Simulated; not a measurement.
# Amorphous C: valence band and core levels, part 2 of 7

How wide do site differences make the core lines of amorphous C?

DFT, PBEsol, plane-wave PAW, default files, scalar-relativistic.

So far: The structure; Relaxation.

## Step 3: Dynamics at 3500 K

A short run with the thermostat set to 3500 K, starting from rest and too brief to equilibrate, lets the random network rearrange; the cutoff and mesh are cut down, since only a plausible structure is wanted. It starts from the last accepted geometry of the run before, which hadn't met its force target.

Input file input.yaml:

```yaml
crystal:
  lattice:
    - [6.5121219206, 0.0, 0.0]
    - [0.0, 6.5121219206, 0.0]
    - [0.0, 0.0, 6.5121219206]
  atoms:
    - { symbol: C, position: [0.31019244, 0.34096613, 0.75364759] }
    - { symbol: C, position: [0.20655157, 0.67649901, 0.69440208] }
    - { symbol: C, position: [0.17760033, -0.02096306, 0.26987455] }
    - { symbol: C, position: [0.55322889, 0.45347692, 0.16487729] }
    - { symbol: C, position: [0.34432571, 0.64231015, 0.50867859] }
    - { symbol: C, position: [0.68247709, 1.00830023, 0.78402909] }
    - { symbol: C, position: [0.45249537, 0.10845666, 0.45113698] }
    - { symbol: C, position: [0.29894895, 0.93063337, 0.47994187] }
    - { symbol: C, position: [0.72514214, 0.11073564, 0.18088851] }
    - { symbol: C, position: [0.25975804, 0.90536849, 0.70629006] }
    - { symbol: C, position: [0.66937414, 0.56312014, 0.34651532] }
    - { symbol: C, position: [0.5323162, 0.65919527, 0.81003443] }
    - { symbol: C, position: [0.98674872, 0.59446921, 0.67087211] }
    - { symbol: C, position: [0.32531593, 0.40965987, 0.20403856] }
    - { symbol: C, position: [0.50347476, 0.88973565, 0.78080663] }
    - { symbol: C, position: [0.10939015, 0.24826378, 0.75548509] }
    - { symbol: C, position: [0.08101906, 0.0360543, 0.74162662] }
    - { symbol: C, position: [0.01987724, 0.51198873, 0.44202674] }
    - { symbol: C, position: [0.56900946, 1.00289523, 0.27751692] }
    - { symbol: C, position: [-0.09247262, 0.35139591, 0.08198219] }
    - { symbol: C, position: [0.87937927, 0.47464483, 0.29582938] }
    - { symbol: C, position: [0.68587444, 0.24667229, 0.79868284] }
    - { symbol: C, position: [0.95276641, 0.09454476, 0.15018285] }
    - { symbol: C, position: [0.53681566, 0.65840628, 0.05927899] }
    - { symbol: C, position: [0.89666534, 0.9085071, 0.79414392] }
    - { symbol: C, position: [0.68604689, 0.29092852, 0.05412276] }
    - { symbol: C, position: [0.93784961, 0.38730417, 0.81427714] }
    - { symbol: C, position: [0.27537338, 0.61971122, 0.05922279] }
    - { symbol: C, position: [0.55730698, 0.54176074, 0.5592965] }
    - { symbol: C, position: [0.60557051, 0.77903455, 0.23163279] }
    - { symbol: C, position: [0.5092615, 0.30252397, 0.63309103] }
    - { symbol: C, position: [0.32333086, 0.55510478, 0.83886206] }
    - { symbol: C, position: [0.99721505, 0.91352159, 1.00441194] }
    - { symbol: C, position: [0.23724187, 0.49659205, 0.39196809] }
    - { symbol: C, position: [0.34016547, 0.14048723, 0.24513131] }
    - { symbol: C, position: [0.14772819, 0.80405098, 0.10751903] }
kpoints:
  mp_grid: { grid: [1, 1, 1] }
scf:
  occupations: { method: fermi_dirac, width: 0.1 }
  n_extra_bands: 24
hamiltonian:
  xc: pbesol
  pseudopotentials: { kind: paw }
output:
  forces: true
basis:
  ecutwfc: 320
md:
  timestep: 1.5
  n_steps: 150
  ensemble: nvt_langevin
  temperature: 3500
  seed: 1
```

Run with:

```
> dft run input.yaml --threads 3 --pin off --max-ram 8192MiB --backend cpu --events-out ev --progress --plain --runs-dir out
```

Numbers of over 12 decimals in the logs are rounded to 6 here.

Output:

```text
Warning: md: disabling space-group detection — thermal motion breaks the input geometry's symmetry, so no spatial operation reduces the k-mesh or symmetrises the density; time reversal is kept, so that k and −k are solved as one point where they differ and the mesh holds both, and exact exchange and, on two spinor components, a DFT+U term hold to it where the run has them: on two components no moment then forms, and  [...]
[...]
Crystal: 36 atoms, lattice volume = 276.164 Å³
Basis set: ecut = 320 eV, 3695 PW (Γ), exchange–correlation on 80×80×80 points (8 copies of the dense FFT grid, shifted against one another)
Bands: 96, of which v1, the nominal top of the filled ones, is band 72 counted from 1 (71 counted from 0)
Symmetry: 1 space group operations
k-points: 1
[...]
SCF iter   1: F=—  HF=-8842.193901 eV  |F-HF|=—  |Δ(HF+E_count)|=         —  Δρ=2.03e-2  dr2=1.17e0  ethr=1.77e-3  ⟨swp⟩=7.0  Hψ=449  notcnv=0
[...]
SCF iter  10: F=-8841.901278 eV  HF=-8841.901278 eV  |F-HF|=4.48e-9  |Δ(HF+E_count)|=   6.34e-8  Δρ=2.66e-6  dr2=1.95e-8  ethr=2.50e-11  ⟨swp⟩=4.0  Hψ=308  notcnv=0
SCF 1 converged in 10 iterations: F = -8841.901278 eV  dr2 = 1.95e-8
[...]
md step     0: t =     0.00 fs  T =     0.0 K  F+E_penalty+E_count = -8841.90127809 eV  E_kin = 0.000000 eV  (10 SCF iters)
[...]
SCF iter   7: F=-8841.909194 eV  HF=-8841.909194 eV  |F-HF|=8.57e-10  |Δ(HF+E_count)|=   2.33e-9  Δρ=2.54e-6  dr2=7.62e-9  ethr=2.50e-11  ⟨swp⟩=4.0  Hψ=302  notcnv=0
SCF 2 converged in 7 iterations: F = -8841.909194 eV  dr2 = 7.62e-9
md step     1: t =     1.50 fs  T =   103.2 K  F+E_penalty+E_count = -8841.90919434 eV  E_kin = 0.480124 eV  (7 SCF iters)
[...]
SCF iter   8: F=-8841.882571 eV  HF=-8841.882571 eV  |F-HF|=3.02e-10  |Δ(HF+E_count)|=   1.35e-8  Δρ=2.00e-6  dr2=6.13e-9  ethr=2.50e-11  ⟨swp⟩=4.0  Hψ=291  notcnv=0
SCF 3 converged in 8 iterations: F = -8841.882571 eV  dr2 = 6.13e-9
[...]
md step     2: t =     3.00 fs  T =   224.8 K  F+E_penalty+E_count = -8841.88257133 eV  E_kin = 1.045998 eV  (8 SCF iters)
[... from here on, the SCF cycles and remarks between the steps are left out ...]
md step     3: t =     4.50 fs  T =   272.7 K  F+E_penalty+E_count = -8841.76600604 eV  E_kin = 1.268956 eV  (8 SCF iters)
md step     4: t =     6.00 fs  T =   281.5 K  F+E_penalty+E_count = -8841.55109181 eV  E_kin = 1.309982 eV  (8 SCF iters)
md step     5: t =     7.50 fs  T =   401.6 K  F+E_penalty+E_count = -8841.24430445 eV  E_kin = 1.868629 eV  (7 SCF iters)
md step     6: t =     9.00 fs  T =   383.4 K  F+E_penalty+E_count = -8840.87567162 eV  E_kin = 1.784135 eV  (7 SCF iters)
md step     7: t =    10.50 fs  T =   394.1 K  F+E_penalty+E_count = -8840.56296793 eV  E_kin = 1.833709 eV  (7 SCF iters)
md step     8: t =    12.00 fs  T =   432.9 K  F+E_penalty+E_count = -8840.32763206 eV  E_kin = 2.014499 eV  (7 SCF iters)
md step     9: t =    13.50 fs  T =   454.3 K  F+E_penalty+E_count = -8840.13408110 eV  E_kin = 2.114059 eV  (7 SCF iters)
md step    10: t =    15.00 fs  T =   489.8 K  F+E_penalty+E_count = -8839.97127122 eV  E_kin = 2.279074 eV  (9 SCF iters)
md step    11: t =    16.50 fs  T =   537.4 K  F+E_penalty+E_count = -8839.80428541 eV  E_kin = 2.500587 eV  (7 SCF iters)
md step    12: t =    18.00 fs  T =   530.7 K  F+E_penalty+E_count = -8839.58849144 eV  E_kin = 2.469504 eV  (7 SCF iters)
md step    13: t =    19.50 fs  T =   552.3 K  F+E_penalty+E_count = -8839.35971931 eV  E_kin = 2.570127 eV  (7 SCF iters)
md step    14: t =    21.00 fs  T =   580.5 K  F+E_penalty+E_count = -8839.14711984 eV  E_kin = 2.701422 eV  (7 SCF iters)
md step    15: t =    22.50 fs  T =   730.5 K  F+E_penalty+E_count = -8838.99033335 eV  E_kin = 3.399405 eV  (8 SCF iters)
md step    16: t =    24.00 fs  T =   716.2 K  F+E_penalty+E_count = -8838.90277108 eV  E_kin = 3.332776 eV  (7 SCF iters)
md step    17: t =    25.50 fs  T =   811.1 K  F+E_penalty+E_count = -8838.87676907 eV  E_kin = 3.774545 eV  (7 SCF iters)
md step    18: t =    27.00 fs  T =   968.8 K  F+E_penalty+E_count = -8838.84160088 eV  E_kin = 4.508357 eV  (8 SCF iters)
md step    19: t =    28.50 fs  T =  1065.2 K  F+E_penalty+E_count = -8838.80603531 eV  E_kin = 4.956800 eV  (7 SCF iters)
md step    20: t =    30.00 fs  T =  1040.6 K  F+E_penalty+E_count = -8838.85068451 eV  E_kin = 4.842147 eV  (10 SCF iters)
md step    21: t =    31.50 fs  T =  1149.4 K  F+E_penalty+E_count = -8838.96158174 eV  E_kin = 5.348752 eV  (8 SCF iters)
md step    22: t =    33.00 fs  T =  1247.6 K  F+E_penalty+E_count = -8838.97197954 eV  E_kin = 5.805490 eV  (7 SCF iters)
md step    23: t =    34.50 fs  T =  1200.5 K  F+E_penalty+E_count = -8838.82026962 eV  E_kin = 5.586568 eV  (8 SCF iters)
md step    24: t =    36.00 fs  T =  1174.4 K  F+E_penalty+E_count = -8838.51064742 eV  E_kin = 5.465030 eV  (8 SCF iters)
md step    25: t =    37.50 fs  T =  1128.6 K  F+E_penalty+E_count = -8838.13352573 eV  E_kin = 5.251968 eV  (8 SCF iters)
md step    26: t =    39.00 fs  T =  1118.0 K  F+E_penalty+E_count = -8837.84640019 eV  E_kin = 5.202400 eV  (8 SCF iters)
md step    27: t =    40.50 fs  T =  1197.9 K  F+E_penalty+E_count = -8837.69756609 eV  E_kin = 5.574429 eV  (8 SCF iters)
md step    28: t =    42.00 fs  T =  1182.1 K  F+E_penalty+E_count = -8837.59186985 eV  E_kin = 5.500822 eV  (7 SCF iters)
md step    29: t =    43.50 fs  T =  1205.6 K  F+E_penalty+E_count = -8837.46525185 eV  E_kin = 5.610248 eV  (7 SCF iters)
md step    30: t =    45.00 fs  T =  1189.3 K  F+E_penalty+E_count = -8837.37244970 eV  E_kin = 5.534111 eV  (9 SCF iters)
md step    31: t =    46.50 fs  T =  1221.7 K  F+E_penalty+E_count = -8837.37105677 eV  E_kin = 5.685067 eV  (7 SCF iters)
md step    32: t =    48.00 fs  T =  1208.7 K  F+E_penalty+E_count = -8837.46552660 eV  E_kin = 5.624398 eV  (8 SCF iters)
md step    33: t =    49.50 fs  T =  1278.8 K  F+E_penalty+E_count = -8837.50260828 eV  E_kin = 5.950580 eV  (7 SCF iters)
md step    34: t =    51.00 fs  T =  1379.3 K  F+E_penalty+E_count = -8837.50072643 eV  E_kin = 6.418579 eV  (7 SCF iters)
md step    35: t =    52.50 fs  T =  1560.6 K  F+E_penalty+E_count = -8837.55324815 eV  E_kin = 7.262035 eV  (7 SCF iters)
md step    36: t =    54.00 fs  T =  1623.1 K  F+E_penalty+E_count = -8837.62627335 eV  E_kin = 7.552835 eV  (8 SCF iters)
md step    37: t =    55.50 fs  T =  1830.0 K  F+E_penalty+E_count = -8837.60324691 eV  E_kin = 8.515418 eV  (8 SCF iters)
md step    38: t =    57.00 fs  T =  1766.6 K  F+E_penalty+E_count = -8837.18204414 eV  E_kin = 8.220401 eV  (8 SCF iters)
md step    39: t =    58.50 fs  T =  1608.0 K  F+E_penalty+E_count = -8836.41778773 eV  E_kin = 7.482396 eV  (8 SCF iters)
[...]
md step    53: t =    79.50 fs  T =  2055.9 K  F+E_penalty+E_count = -8836.77065575 eV  E_kin = 9.566919 eV  (8 SCF iters)
md step    54: t =    81.00 fs  T =  2078.5 K  F+E_penalty+E_count = -8836.42313088 eV  E_kin = 9.671901 eV  (9 SCF iters)
md step    55: t =    82.50 fs  T =  2137.5 K  F+E_penalty+E_count = -8836.06192076 eV  E_kin = 9.946535 eV  (9 SCF iters)
md step    56: t =    84.00 fs  T =  2083.9 K  F+E_penalty+E_count = -8835.91671365 eV  E_kin = 9.697243 eV  (9 SCF iters)
md step    57: t =    85.50 fs  T =  2382.1 K  F+E_penalty+E_count = -8836.18780194 eV  E_kin = 11.084710 eV  (9 SCF iters)
md step    58: t =    87.00 fs  T =  2384.6 K  F+E_penalty+E_count = -8836.67512784 eV  E_kin = 11.096180 eV  (10 SCF iters)
md step    59: t =    88.50 fs  T =  2360.0 K  F+E_penalty+E_count = -8837.08708138 eV  E_kin = 10.981889 eV  (9 SCF iters)
md step    60: t =    90.00 fs  T =  2556.0 K  F+E_penalty+E_count = -8837.21719249 eV  E_kin = 11.894126 eV  (11 SCF iters)
md step    61: t =    91.50 fs  T =  2533.1 K  F+E_penalty+E_count = -8837.04777487 eV  E_kin = 11.787637 eV  (9 SCF iters)
md step    62: t =    93.00 fs  T =  2386.4 K  F+E_penalty+E_count = -8836.79177254 eV  E_kin = 11.104562 eV  (9 SCF iters)
md step    63: t =    94.50 fs  T =  2308.4 K  F+E_penalty+E_count = -8836.71701638 eV  E_kin = 10.741753 eV  (9 SCF iters)
SCF iter   1: F=—  HF=-8837.213256 eV  |F-HF|=—  |Δ(HF+E_count)|=         —  Δρ=3.42e-3  dr2=2.78e-2  ethr=1.93e-4  ⟨swp⟩=4.0  Hψ=243  notcnv=0  defer=7
[...]
SCF iter   9: F=-8837.203055 eV  HF=-8837.203055 eV  |F-HF|=1.75e-8  |Δ(HF+E_count)|=   1.29e-8  Δρ=2.77e-6  dr2=2.50e-8  ethr=2.50e-11  ⟨swp⟩=4.0  Hψ=301  notcnv=0
SCF 65 converged in 9 iterations: F = -8837.203055 eV  dr2 = 2.50e-8
[...]
md step    64: t =    96.00 fs  T =  2668.3 K  F+E_penalty+E_count = -8837.20305493 eV  E_kin = 12.416644 eV  (9 SCF iters)
SCF iter   1: F=—  HF=-8837.991189 eV  |F-HF|=—  |Δ(HF+E_count)|=         —  Δρ=2.96e-3  dr2=2.07e-2  ethr=1.93e-4  ⟨swp⟩=4.0  Hψ=267  notcnv=0  defer=7
[...]
SCF iter   9: F=-8837.984393 eV  HF=-8837.984393 eV  |F-HF|=1.84e-8  |Δ(HF+E_count)|=   1.22e-8  Δρ=2.51e-6  dr2=2.45e-8  ethr=2.50e-11  ⟨swp⟩=4.0  Hψ=301  notcnv=0
SCF 66 converged in 9 iterations: F
```

Run time: 2.2 min. Hardware: 3 threads of Intel Xeon at 2.80GHz (Skylake/Cascade Lake), shared host; peak memory 0.37 GiB.

The trajectory, sampled:

```
time (fs)  T (K)  potential (meV/atom)
      0.0      0                   0.0
     15.0    490                  53.6
     30.0   1041                  84.7
     45.0   1189                 125.8
     60.0   1461                 172.6
     75.0   2147                 151.8
     90.0   2556                 130.1
    105.0   3149                 116.5
    120.0   2946                 188.8
    135.0   2912                 214.3
    150.0   2797                 256.4
    165.0   3049                 257.8
    180.0   3214                 247.3
    195.0   2837                 290.4
    210.0   3196                 281.9
    225.0   3781                 184.2
```

Mean square displacement at the end: C 0.36 Å².

Positions (Å) and forces (eV/Å) at 225.0 fs:

```xyz
36
Lattice="6.512 0.000 0.000 0.000 6.512 0.000 0.000 0.000 6.512" Properties=species:S:1:pos:R:3:forces:R:3 pbc="T T T"
C     2.109    2.016    5.409    1.789   -3.248    5.539
C     1.046    3.911    4.627   -0.386   -2.861   -0.995
C     0.657   -0.102    1.616    1.120    3.298    0.003
C     2.954    1.880    0.325   -2.272   -0.423   -1.832
C     2.023    3.761    3.513   -3.078   -3.666   -1.857
C     4.565    6.192    4.698    1.486   -2.720    0.062
C     2.785   -0.569    2.431   -0.392    4.936   -2.573
C     2.489    5.101    3.461   -4.417    2.839    5.306
C     4.714    0.230    1.166    4.190    0.585    0.927
C     1.178    5.346    4.370    4.739   -3.720   -4.112
C     3.784    3.033    2.342   -0.590   -0.282   -1.644
C     3.036    4.483    5.697    4.441   -0.691    3.485
C     6.449    2.887    4.391   -0.339    2.813   -4.563
C     2.102    2.192    1.550    2.982   -4.717    1.673
C     3.364    5.402    4.745   -1.743   -0.658   -2.391
C     0.726    1.051    5.239    0.440    2.691   -0.305
C     0.469   -0.318    4.921   -3.490    5.245    2.481
C    -0.319    2.907    2.750    4.699   -0.110    3.400
C     4.028    5.616    2.042    2.405    2.569   -4.116
C    -0.968    2.290    0.514    2.896   -2.214    0.192
C     5.226    2.799    1.831   -2.517    1.505    2.177
C     4.627    1.072    4.994   -1.394    2.871    1.277
C     6.109    0.705    1.406   -6.612    1.987   -1.539
C     4.276    4.439    0.035   -2.387   -2.476    6.096
C     5.747    5.275    5.137   -0.807    7.134    0.434
C     4.519    1.407    0.231   -9.319   -3.932   -0.886
C     6.044    1.920    5.327   -1.520   -0.451   -0.353
C     1.066    4.031    0.857    0.465    0.876   -1.667
C     2.993    2.749    3.581    5.167    1.987   -5.330
C     4.146    4.270    1.581   -0.847   -1.032   -0.588
C     3.286    1.872    4.470    0.017   -2.737    3.954
C     1.772    3.579    5.894    1.181    0.683    0.144
C     5.574    5.051    6.520    0.763    1.150   -1.447
C     1.069    3.179    2.046    2.220    0.721    0.655
C     1.887    0.605    1.866    3.607   -0.776    1.784
C     0.405    5.298    0.948   -2.497   -7.177   -3.394
```

From the last frames. Pair distribution g(r), C–C against r; read off at these points:

| r (Å) | pair distribution g(r), C–C |
| --- | --- |
| 0.03 | 0 |
| 0.14 | 0 |
| 0.26 | 0 |
| 0.37 | 0 |
| 0.54 | 0 |
| 0.66 | 0 |
| 0.77 | 0 |
| 0.88 | 0 |
| 1.00 | 0 |
| 1.11 | 0 |
| 1.23 | 0.248 |
| 1.34 | 1.74 |
| 1.45 | 2.85 |
| 1.51 | 2.41 |
| 1.62 | 1.02 |
| 1.74 | 0.517 |
| 1.85 | 0.347 |
| 1.97 | 0.173 |
| 2.08 | 0.189 |
| 2.19 | 0.665 |
| 2.36 | 0.865 |
| 2.48 | 1.32 |
| 2.59 | 1.49 |
| 2.65 | 1.57 |
| 2.71 | 1.38 |
| 2.82 | 0.973 |
| 2.93 | 0.795 |
| 3.05 | 0.857 |
| 3.22 | 1.03 |
| 3.28 | 1.09 |
| 3.33 | 0.770 |
| 3.45 | 0.983 |
| 3.50 | 1.24 |
| 3.56 | 1.14 |
| 3.68 | 1.07 |
| 3.79 | 1.11 |
| 3.90 | 1.01 |
| 4.02 | 1.03 |
| 4.19 | 0.878 |
| 4.30 | 0.925 |
| 4.36 | 1.22 |
| 4.42 | 0.965 |
| 4.53 | 0.852 |

Beyond half the shortest lattice vector, 3.3 Å, g(r) counts periodic images.

This step gave:

```
free energy             : -8835.2691 eV
energy at zero smearing : -8835.2025 eV
smearing term TS        : 0.1330 eV
Fermi energy            : 9.040 eV
gap by band count       : 0.4754 eV
symmetry operations     : 1
```

(Part 2 of 7 ends here.)

[Logs are printed without paths, hosts, clocks, repeated set-up lines and the standing remarks that a program may print on its own settings, such as how far it seeks lower states.]

[Hosts, paths, dates, database ids (printed as entryN), source tags and the programs' standing remarks are cut or masked in the printed files.]

[Maps of the electrostatic potential energy from the program leave out the sawtooth potential of an applied field or a dipole correction, so their vacuum need not be flat; work functions include it.]
